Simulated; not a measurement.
**Simulated STM of NCCN on Mg(0001), hcp site**

Wanted: filled- and empty-state images of NCCN on Mg(0001), hcp site.

Calculated with an electronic-structure code; plane-wave DFT, PBE-D3(BJ), built-in PAW, in the first sound run; inputs show where later runs differ.

Most raw output is cut from this account.

## (1) The starting structure

The cell holds 31 atoms: 27 Mg, 2 N and 2 C. Its edges and angles: a = 9.630 Å, b = 9.630 Å, c = 25.113 Å, α = 90.0°, β = 90.0°, γ = 60.0°. Vacuum lies along c.

## (2) Relaxation

The structure is relaxed first, because levels and dipoles at a surface follow the positions of the outer atoms.

The input, input.yaml:

```yaml
crystal:
  lattice:
    - [9.63, 0.0, 0.0]
    - [4.815, 8.3398246384, 0.0]
    - [0.0, 0.0, 25.11304]
  atoms:
    - { symbol: Mg, position: [0.0, 0.0, 0.338469576] }
    - { symbol: Mg, position: [0.0, 0.33333333, 0.338469576] }
    - { symbol: Mg, position: [0.0, 0.66666667, 0.338469576] }
    - { symbol: Mg, position: [0.33333333, 0.0, 0.338469576] }
    - { symbol: Mg, position: [0.33333333, 0.33333333, 0.338469576] }
    - { symbol: Mg, position: [0.33333333, 0.66666667, 0.338469576] }
    - { symbol: Mg, position: [0.66666667, 0.0, 0.338469576] }
    - { symbol: Mg, position: [0.66666667, 0.33333333, 0.338469576] }
    - { symbol: Mg, position: [0.66666667, 0.66666667, 0.338469576] }
    - { symbol: Mg, position: [0.22222222, 0.22222222, 0.4422610723] }
    - { symbol: Mg, position: [0.22222222, 0.55555556, 0.4422610723] }
    - { symbol: Mg, position: [0.22222222, 0.88888889, 0.4422610723] }
    - { symbol: Mg, position: [0.55555556, 0.22222222, 0.4422610723] }
    - { symbol: Mg, position: [0.55555556, 0.55555556, 0.4422610723] }
    - { symbol: Mg, position: [0.55555556, 0.88888889, 0.4422610723] }
    - { symbol: Mg, position: [0.88888889, 0.22222222, 0.4422610723] }
    - { symbol: Mg, position: [0.88888889, 0.55555556, 0.4422610723] }
    - { symbol: Mg, position: [0.88888889, 0.88888889, 0.4422610723] }
    - { symbol: Mg, position: [0.0, 0.0, 0.5460525687] }
    - { symbol: Mg, position: [0.0, 0.33333333, 0.5460525687] }
    - { symbol: Mg, position: [0.0, 0.66666667, 0.5460525687] }
    - { symbol: Mg, position: [0.33333333, 0.0, 0.5460525687] }
    - { symbol: Mg, position: [0.33333333, 0.33333333, 0.5460525687] }
    - { symbol: Mg, position: [0.33333333, 0.66666667, 0.5460525687] }
    - { symbol: Mg, position: [0.66666667, 0.0, 0.5460525687] }
    - { symbol: Mg, position: [0.66666667, 0.33333333, 0.5460525687] }
    - { symbol: Mg, position: [0.66666667, 0.66666667, 0.5460525687] }
    - { symbol: "N", position: [0.3346871169, 0.3346871169, 0.661530424] }
    - { symbol: C, position: [0.2636243518, 0.2636243518, 0.661530424] }
    - { symbol: C, position: [0.1808200927, 0.1808200927, 0.661530424] }
    - { symbol: "N", position: [0.1097573275, 0.1097573275, 0.661530424] }
kpoints:
  mp_grid: { grid: [4, 4, 1] }
hamiltonian:
  xc: pbe
  dispersion: d3bj
scf:
  occupations: { method: fermi_dirac, width: 0.1 }
  convergence: { dr2_threshold: 1.0e-08 }
efield:
  axis: 3
  dipole_correction: true
  ramp_position: 0.97
  ramp_width: 0.06
relax:
  f_tol: 0.015
  max_steps: 90
  constraints: [{ sites: [0, 1, 2, 3, 4, 5, 6, 7, 8] }]
output:
  write_potential: true
  write_density: true
  volumetric_format: npy
```

The run is started by

```bash
dft run input.yaml --threads 4 --pin off --max-ram 12288MiB --backend cpu --events-out ev --progress --plain --runs-dir out
```

Elapsed: 26 min, on 4 threads of Arm Neoverse V1, shared host; peak memory 6.5 GiB; 1.7 h of CPU time.

Step by step (22 of 24):

```
step  energy less that of the first step (eV)  largest force component (eV/Å)
   1                                   0.0000                          0.4170
   2                                  -0.0409                          0.3792
   3                                  -0.0830                          0.4102
   4                                  -0.1238                          0.4909
   5                                  -0.1397                          0.3826
   6                                  -0.1931                          0.2411
   8                                  -0.3985                          0.4262
   9                                  -0.4945                          0.5186
  10                                  -0.5827                          0.1741
  11                                  -0.6492                          0.5255
  12                                  -0.7115                          0.4319
  13                                  -0.7912                          0.3601
  14                                  -0.8494                          0.4145
  15                                  -0.8496                          0.4763
  16                                  -0.9228                          0.3406
  17                                  -0.9596                          0.6472
  19                                  -1.0854                          0.5564
  20                                  -1.1023                          0.2820
  21                                  -1.0866                          0.9772
  22                                  -1.1127                          0.0362
  23                                  -1.1134                          0.0901
  24                                  -1.1138                          0.0143
```

Relaxation step 21 was tried and not accepted.

The run keeps the 2 symmetry operations that it works with, so distortions that break them were not tested.

The atoms that moved most (Å):

```
atom      dx      dy      dz  length
 N31   0.178   0.103  -1.933   1.944
 C30   0.301   0.174  -1.793   1.826
 C29  -0.067  -0.039  -0.765   0.769
 N28  -0.113  -0.065  -0.366   0.389
Mg19   0.157   0.091   0.174   0.251
Mg22   0.029  -0.131  -0.174   0.220
Mg20  -0.099   0.090  -0.174   0.220
Mg23  -0.022  -0.013   0.129   0.131
```

Numbers from this step:

```yaml
energy_at_zero_smearing: -53210.6727 eV
work_function_upper_face: 4.490 eV
work_function_lower_face: 3.745 eV
dipole_along_the_normal: -0.3305 e·Å
step_between_the_vacuum_levels: 0.7447 eV
```

The relaxation took 24 steps and lowered the energy by 1.1 eV; the largest force on the free atoms ends at 0.014 eV/Å.

The work function of the upper face is 4.49 eV.

## (3) Band densities for the images

This step: plane-wave DFT, PBE-D3(BJ), built-in PAW; Tersoff-Hamann images.

In the Tersoff-Hamann model the current follows the density of the states between the Fermi level and the bias, at the tip's place. That density is a faint tail, so the mesh is dense, empty bands are added and converged tightly, and narrow windows give the spectrum.

The input, input.yaml:

```yaml
crystal:
  lattice:
    - [9.63, 0.0, 0.0]
    - [4.815, 8.3398246384, 0.0]
    - [0.0, 0.0, 25.11304]
  atoms:
    - { symbol: Mg, position: [0.0, 0.0, 0.338469576] }
    - { symbol: Mg, position: [0.0, 0.33333333, 0.338469576] }
    - { symbol: Mg, position: [0.0, 0.66666667, 0.338469576] }
    - { symbol: Mg, position: [0.33333333, 0.0, 0.338469576] }
    - { symbol: Mg, position: [0.33333333, 0.33333333, 0.338469576] }
    - { symbol: Mg, position: [0.33333333, 0.66666667, 0.338469576] }
    - { symbol: Mg, position: [0.66666667, 0.0, 0.338469576] }
    - { symbol: Mg, position: [0.66666667, 0.33333333, 0.338469576] }
    - { symbol: Mg, position: [0.66666667, 0.66666667, 0.338469576] }
    - { symbol: Mg, position: [0.2226072996, 0.2226072996, 0.4387772608] }
    - { symbol: Mg, position: [0.2228690501, 0.5508267832, 0.443056342] }
    - { symbol: Mg, position: [0.2198609128, 0.8886760895, 0.4409729129] }
    - { symbol: Mg, position: [0.5508267832, 0.2228690501, 0.443056342] }
    - { symbol: Mg, position: [0.5560642615, 0.5560642615, 0.4413365282] }
    - { symbol: Mg, position: [0.5578006847, 0.8889133667, 0.4409048669] }
    - { symbol: Mg, position: [0.8886760895, 0.2198609128, 0.4409729129] }
    - { symbol: Mg, position: [0.8889133667, 0.5578006847, 0.4409048669] }
    - { symbol: Mg, position: [0.8920955126, 0.8920955126, 0.4424801647] }
    - { symbol: Mg, position: [0.0108740229, 0.0108740229, 0.5529797265] }
    - { symbol: Mg, position: [-0.0157285907, 0.3441813256, 0.5391254939] }
    - { symbol: Mg, position: [-0.0013855755, 0.6748623777, 0.5439564428] }
    - { symbol: Mg, position: [0.3441813256, -0.0157285907, 0.5391254939] }
    - { symbol: Mg, position: [0.3318313238, 0.3318313238, 0.5511725381] }
    - { symbol: Mg, position: [0.3343572438, 0.6612301599, 0.5431452237] }
    - { symbol: Mg, position: [0.6748623777, -0.0013855755, 0.5439564428] }
    - { symbol: Mg, position: [0.6612301599, 0.3343572438, 0.5431452237] }
    - { symbol: Mg, position: [0.666863196, 0.666863196, 0.5450338617] }
    - { symbol: "N", position: [0.326838027, 0.326838027, 0.6469487087] }
    - { symbol: C, position: [0.2589753351, 0.2589753351, 0.6310793542] }
    - { symbol: C, position: [0.2016328032, 0.2016328032, 0.5901527271] }
    - { symbol: "N", position: [0.1220857281, 0.1220857281, 0.5845549372] }
kpoints:
  mp_grid: { grid: [6, 6, 1] }
hamiltonian:
  xc: pbe
  dispersion: d3bj
scf:
  occupations: { method: fermi_dirac, width: 0.05 }
  convergence: { dr2_threshold: 1.0e-09 }
  n_extra_bands: 55
efield:
  axis: 3
  dipole_correction: true
  ramp_position: 0.97
  ramp_width: 0.06
output:
  band_densities:
    - { e_range: [-0.2, 0] }
    - { e_range: [-0.7, 0] }
    - { e_range: [-1.5, 0] }
    - { e_range: [0, 0.2] }
    - { e_range: [0, 0.7] }
    - { e_range: [0, 1.5] }
    - { e_range: [-2.0, -1.8] }
    - { e_range: [-1.8, -1.6] }
    - { e_range: [-1.6, -1.4] }
    - { e_range: [-1.4, -1.2] }
    - { e_range: [-1.2, -1.0] }
    - { e_range: [-1.0, -0.8] }
    - { e_range: [-0.8, -0.6] }
    - { e_range: [-0.6, -0.4] }
    - { e_range: [-0.4, -0.2] }
    - { e_range: [0.2, 0.4] }
    - { e_range: [0.4, 0.6] }
    - { e_range: [0.6, 0.8] }
    - { e_range: [0.8, 1.0] }
    - { e_range: [1.0, 1.2] }
    - { e_range: [1.2, 1.4] }
    - { e_range: [1.4, 1.6] }
    - { e_range: [1.6, 1.8] }
    - { e_range: [1.8, 2.0] }
  band_residual_tolerance: 0.0001
  dos: { projected: true, e_range: [-5, 4] }
  write_potential: true
  write_density: true
  volumetric_format: npy
```

Wall time 4.8 min (4 threads); peak memory 9.6 GiB.

Numbers from this step:

- energy at zero smearing: -53210.7598 eV
- work function, upper face: 4.495 eV
- work function, lower face: 3.743 eV
- dipole along the normal: -0.3340 e·Å
- decay constant at -0.2 V: 1.191 Å⁻¹
- decay constant at -0.7 V: 1.211 Å⁻¹
- decay constant at -1.5 V: 1.249 Å⁻¹
- decay constant at +0.2 V: 1.193 Å⁻¹
- decay constant at +0.7 V: 1.187 Å⁻¹
- decay constant at +1.5 V: 1.138 Å⁻¹
- step between the vacuum levels: 0.7525 eV

Tip height over the top atom over a1 and a2. Constant current at the density 1.588e-08 e/Å^3, sample bias +0.2 V.

Ten even steps from '_' (4.22 Å) to '@' (4.74 Å):
```
::::....____..::--====++++++++++++++========----
----::..........::--======++++++============----
==----::::......::::--================------====
======----::::::::::----============--------====
==========----::::::----==============------====
++++++++====----::::------==============--======
++******++++==----::::----====================++
****####****++==----::------==================++
**####%%####**++==--::::------==============++++
**##%%%%%%%%##**++----::::------============++++
**##%%@@@@@@%%##++==--::::::------==========++++
**##%%@@@@@@@@%%**++--::::::::--------========++
**##%%@@@@@@@@@@##**==--::::::::----------====++
++**##%%@@@@@@@@%%##**==------::::::--------====
==++**##%%@@@@@@@@%%##**++==------::::::::::--==
==++**##%%%%@@@@@@@@%%##**++++==----::::::::::--
--==++**####%%@@@@@@@@@@%%##**++==----::::....::
::--==++**####%%@@@@@@@@@@%%##**++==----::......
....--==++**####%%@@@@@@@@@@%%##**++==--::....__
____..--==++**##%%%%@@@@@@@@%%##**++====--::..__
______..--==++**####%%@@@@@@%%%%##**++==--::....
________..--==++****##%%%%%%%%####**++====--::..
..________..--==++++**##########****++====----::
::..______..::--====++************++++======--::
```
Columns: a1 from 0 to 0.958; rows upwards: a2 from 0 to 0.958.

Tip height over the top atom over a1 and a2. Constant current at the density 2.077e-06 e/Å^3, sample bias +0.7 V.

Values in Å, 12 rows by 16 columns, each cell a mean:
```
2.86 2.81 2.75 2.74 2.77 2.82 2.86 2.87 2.89 2.92 2.95 2.97 2.97 2.97 2.95 2.92
2.93 2.89 2.84 2.80 2.78 2.79 2.82 2.84 2.86 2.88 2.91 2.93 2.95 2.96 2.96 2.96
2.98 2.96 2.92 2.88 2.85 2.83 2.84 2.85 2.87 2.88 2.90 2.91 2.92 2.94 2.96 2.97
3.02 3.04 3.03 2.98 2.91 2.87 2.85 2.86 2.88 2.89 2.89 2.90 2.90 2.91 2.94 2.97
3.03 3.12 3.17 3.15 3.03 2.92 2.83 2.83 2.86 2.88 2.89 2.89 2.89 2.89 2.90 2.94
2.99 3.12 3.26 3.30 3.23 3.07 2.84 2.76 2.80 2.84 2.87 2.88 2.87 2.87 2.87 2.89
2.93 3.03 3.21 3.33 3.35 3.26 3.02 2.82 2.76 2.81 2.85 2.86 2.85 2.84 2.85 2.87
2.94 3.01 3.09 3.19 3.31 3.34 3.27 3.14 2.96 2.88 2.86 2.85 2.84 2.82 2.81 2.85
2.90 3.02 3.10 3.10 3.15 3.26 3.35 3.34 3.23 3.10 2.96 2.90 2.85 2.81 2.77 2.78
2.78 2.91 3.07 3.12 3.10 3.12 3.24 3.32 3.31 3.23 3.08 2.98 2.90 2.84 2.77 2.73
2.72 2.76 2.90 3.01 3.07 3.05 3.06 3.13 3.20 3.19 3.11 3.03 2.95 2.90 2.83 2.77
2.77 2.73 2.74 2.81 2.91 2.95 2.94 2.94 3.00 3.04 3.04 3.02 2.98 2.95 2.90 2.85
```
Columns: a1 from 0 to 0.958; rows upwards: a2 from 0 to 0.958.

Tip height over the top atom over a1 and a2. Constant current at the density 5.816e-08 e/Å^3, sample bias +0.7 V.

Values in Å, 12 rows by 16 columns, each cell a mean:
```
4.44 4.41 4.38 4.37 4.39 4.41 4.43 4.44 4.46 4.49 4.52 4.53 4.54 4.53 4.51 4.48
4.49 4.47 4.42 4.40 4.38 4.39 4.40 4.42 4.43 4.45 4.47 4.49 4.51 4.52 4.53 4.52
4.54 4.53 4.49 4.45 4.42 4.40 4.40 4.41 4.43 4.44 4.45 4.47 4.49 4.50 4.52 4.54
4.57 4.58 4.57 4.53 4.47 4.43 4.40 4.41 4.42 4.43 4.44 4.45 4.46 4.48 4.51 4.54
4.57 4.62 4.64 4.62 4.54 4.47 4.40 4.39 4.40 4.42 4.43 4.44 4.44 4.45 4.48 4.51
4.54 4.60 4.67 4.68 4.64 4.55 4.43 4.37 4.37 4.39 4.41 4.42 4.43 4.43 4.44 4.47
4.48 4.54 4.62 4.67 4.68 4.64 4.53 4.43 4.37 4.38 4.40 4.41 4.41 4.41 4.42 4.44
4.46 4.50 4.54 4.59 4.65 4.67 4.64 4.58 4.49 4.44 4.42 4.41 4.40 4.39 4.40 4.42
4.45 4.49 4.52 4.53 4.56 4.62 4.67 4.68 4.63 4.57 4.50 4.46 4.42 4.39 4.38 4.40
4.40 4.46 4.51 4.53 4.53 4.55 4.62 4.67 4.69 4.66 4.59 4.53 4.46 4.42 4.38 4.37
4.37 4.39 4.45 4.49 4.51 4.51 4.54 4.59 4.64 4.65 4.62 4.57 4.52 4.47 4.42 4.38
4.39 4.37 4.38 4.41 4.45 4.46 4.47 4.49 4.54 4.57 4.58 4.57 4.54 4.51 4.47 4.43
```
Columns: a1 from 0 to 0.958; rows upwards: a2 from 0 to 0.958.

Tip height over the top atom over a1 and a2. Constant current at the density 6.708e-08 e/Å^3, sample bias -1.5 V.

Ten even steps from '_' (4.26 Å) to '@' (4.91 Å):
```
......____________....::::------------::::::::..
........__________....::::::------------::::::::
::........________......::::--------------::::::
::::........______....::::::----------------::::
::::::................::::::------------------::
::::::::..............::::::--------------------
------::::::..........::::::--------------------
----------::::..........::::--------------------
--========----::..........::::------------------
--====++++++==--::..........::::----------------
--==++********++--::..........::::::::::::::::--
--==++**######**++==::..........::::::::::::::::
--==++**##%%%%%%##++==::..........::::::::..::::
::--++**##%%@@@@%%##++==::......................
..::==**##%%@@@@@@%%##++==::....................
..::--++**%%@@@@@@@@%%##++--::..........________
__..::--++##%%@@@@@@@@%%**++--::........________
____..::==++##%%@@@@@@%%##**==--::......________
______..::==++##%%%%%%%%##**++--::::......______
________..::==++**########**++==--::........____
__________..::--++**********++==--::::........__
____________..::--==++++++++====----::::........
..____________..::::--==========----::::::......
....____________....::--------------::::::::....
```
Columns: a1 from 0 to 0.958; rows upwards: a2 from 0 to 0.958.

Density over a1 and a2. Constant height 4.5 Å over the top atom, sample bias -0.7 V.

Ten even steps from '0' (2.30 × 1e-8 e/Å³) to '9' (7.92 × 1e-8 e/Å³):
```
110000011233445555443322
211100111233445555544332
221111111233445555554433
322211112233455566555443
332222122233455666665544
433322222233455666665554
444332222233455666666555
554433222233445566666555
555544322223345556665555
556665432222334555555555
556676543222233445555444
456778754221223344444444
345688875422122333333333
334679987532222233333333
233568999754222222222222
122356899975432222222111
112245789987543222221111
001224578998754322211110
000122456898865432221100
000012245678776433221100
000001223566766543322110
000000122345666544322110
000000012334555554332211
100000011233455554433221
```
Columns: a1 from 0 to 0.958; rows upwards: a2 from 0 to 0.958.

The local density of states 4 A over the top atom by energy, zero at the Fermi level; values in e/(Å³ eV):

```
energy (eV)  mean over the cell  over N (atom 28)  over C (atom 29)
      -1.90              2.5e-8            1.9e-7            1.6e-7
      -1.70              4.7e-8            2.6e-7            2.6e-7
      -1.50              2.6e-8            1.8e-7            1.4e-7
      -1.30              8.1e-8            6.2e-7            4.3e-7
      -1.10              1.0e-7            7.6e-7            4.4e-7
      -0.90              1.4e-7            1.0e-6            5.8e-7
      -0.70              1.2e-7            6.3e-7            3.8e-7
      -0.50              2.1e-7            4.5e-7            3.3e-7
      -0.30              2.4e-7            2.8e-7            2.2e-7
      -0.10              2.5e-7            5.7e-7            3.5e-7
       0.10              2.6e-7            4.9e-7            4.0e-7
       0.30              2.8e-7            5.2e-7            3.3e-7
       0.50              3.9e-7            6.6e-7            3.8e-7
       0.70              1.6e-7            2.2e-7            2.4e-7
       0.90              4.4e-7            5.6e-7            5.3e-7
       1.10              5.1e-7            5.7e-7            7.3e-7
       1.30              4.6e-7            3.6e-7            2.6e-7
       1.50              7.5e-7            6.2e-7            6.9e-7
       1.70              7.5e-7            6.5e-7            8.2e-7
       1.90              3.5e-6            2.0e-6            2.0e-6
```

States from 0 to 0.7 eV. Table of planar mean of the window's density by height over the top atom:

```
height over the top atom (Å)  planar mean of the window's density (e/Å³)
                        1.50                                      8.9e-5
                        1.75                                      4.6e-5
                        2.00                                      2.4e-5
                        2.25                                      1.3e-5
                        2.50                                      7.0e-6
                        2.75                                      3.8e-6
                        3.00                                      2.1e-6
                        3.25                                      1.1e-6
                        3.50                                      6.2e-7
                        3.75                                      3.4e-7
                        4.00                                      1.9e-7
                        4.25                                      1.0e-7
                        4.50                                      5.8e-8
                        4.75                                      3.2e-8
                        5.00                                      1.8e-8
                        5.25                                      1.0e-8
                        5.50                                      5.5e-9
                        5.75                                      3.0e-9
                        6.00                                      1.6e-9
                        6.25                                     8.3e-10
                        6.50                                     4.0e-10
                        6.75                                     1.8e-10
                        7.00                                     7.5e-11
```

Projected DOS per atom over height of the atomic layer and energy from the Fermi level. Layers: Mg9 Mg9 Mg9 CN CN from below.

Ten even steps from '_' (0.04 states/eV) to '@' (2.12 states/eV), each cell a mean:
```
________..
________..
________..
________..
__________
__________
__________
__________
______..__
______::__
______::__
______::__
......--__
..__....__
......____
..__..____
......____
..________
..________
..____..--
..__..--@@
________::
```
Columns: height of the atomic layer (Å) from 8.5 to 16.0 (not evenly spaced); rows upwards: energy from the Fermi level (eV) from -4.97 to 3.92.

(Continued in part 2 of 2.)

[Logs are printed without paths, hosts, clocks, repeated set-up lines and the standing remarks that a program may print on its own settings, such as how far it seeks lower states.]

[Hosts, paths, dates, database ids (printed as entryN), source tags and the programs' standing remarks are cut or masked in the printed files.]
